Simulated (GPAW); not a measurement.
# HfSi2As4 monolayer: dipole along the normal against field, fitted and tested on a withheld row

System: HfSi2As4 monolayer, 4 As, 2 Si and 1 Hf in the cell. Cell as run: a = 3.791, b = 3.791, c = 23.997 Å, angles 90.0, 90.0, 120.0°, 7 atoms. From the study “HfSi2As4 monolayer in an electric field”.

Method: GPAW, PAW setups; layer in a repeated cell with vacuum, relaxation of atoms and in-plane cell; induced dipole against applied field (GPAW 26.7.0). Settings shared by all rows: cutoff 400 eV. The layer's cell and atoms come from the relaxation; spin-orbit coupling and temperature are left out.

The table, with one value held back:

```csv
field (V/Å),dipole along the normal (e·Å)
-0.2,-0.1660
-0.1,-0.0830
-0.05,-0.0415
0,0.0005
0.05,0.0415
0.1,?
0.2,0.1660
0.3,0.2490
```

Fit the rows given and predict the dipole along the normal at field = 0.1 V/Å.

**Law.** In a weak field the induced dipole is proportional to the field, so the points should lie on a straight line whose intercept is the permanent dipole. In symbols, p = c0 + c1 F, with dipole along the normal in e·Å.

**Fit.** Least squares on 7 rows: the means are 0.0285714 for F and 0.0237857 for the value; the sums about the means are Sxx = 0.179286 and Sxy = 0.148793. So c1 = Sxy/Sxx = 0.82992 and c0 = 0.0237857 − c1 × 0.0285714 = 7.3705e-5.

| field (V/Å) | computed | fit | computed − fit |
| --- | --- | --- | --- |
| -0.2 | -0.1660 | -0.16591 | -0.00009 |
| -0.1 | -0.0830 | -0.08292 | -0.00008 |
| -0.05 | -0.0415 | -0.04142 | -0.00008 |
| 0 | 0.0005 | 0.00007 | 0.00043 |
| 0.05 | 0.0415 | 0.04157 | -0.00007 |
| 0.2 | 0.1660 | 0.16606 | -0.00006 |
| 0.3 | 0.2490 | 0.24905 | -0.00005 |

The slope, 0.83 e Å²/V, is the response of the cell; times 14.40 eV Å it is a polarisability volume α of 12 Å³. Over the cell's area of 12.45 Å², 4πα/A = 12.1 Å, which in a slab model is d (1 − 1/ε).

**Prediction.** At field = 0.1 V/Å the law predicts 0.08307 e·Å. The computed value is 0.0830 e·Å, within one unit of its last digit of the prediction. The row lies between fitted rows, so this is an interpolation. The miss is of the size of the rounding of the printed values.

Wall times in the study that this comes from, which may hold more runs than are used here (GPAW, whole script, PBE, HfSi2As4, 7 atoms, k-mesh 9×9, cutoff 400 eV): 8 runs, 46 s to 3.5 min each, on 1 thread of Intel Xeon Platinum 8488C (Sapphire Rapids), shared host.

[Logs are printed without paths, hosts, clocks, repeated set-up lines and the standing remarks that a program may print on its own settings, such as how far it seeks lower states.]

[Hosts, paths, dates, database ids (printed as entryN), source tags and the programs' standing remarks are cut or masked in the printed files.]
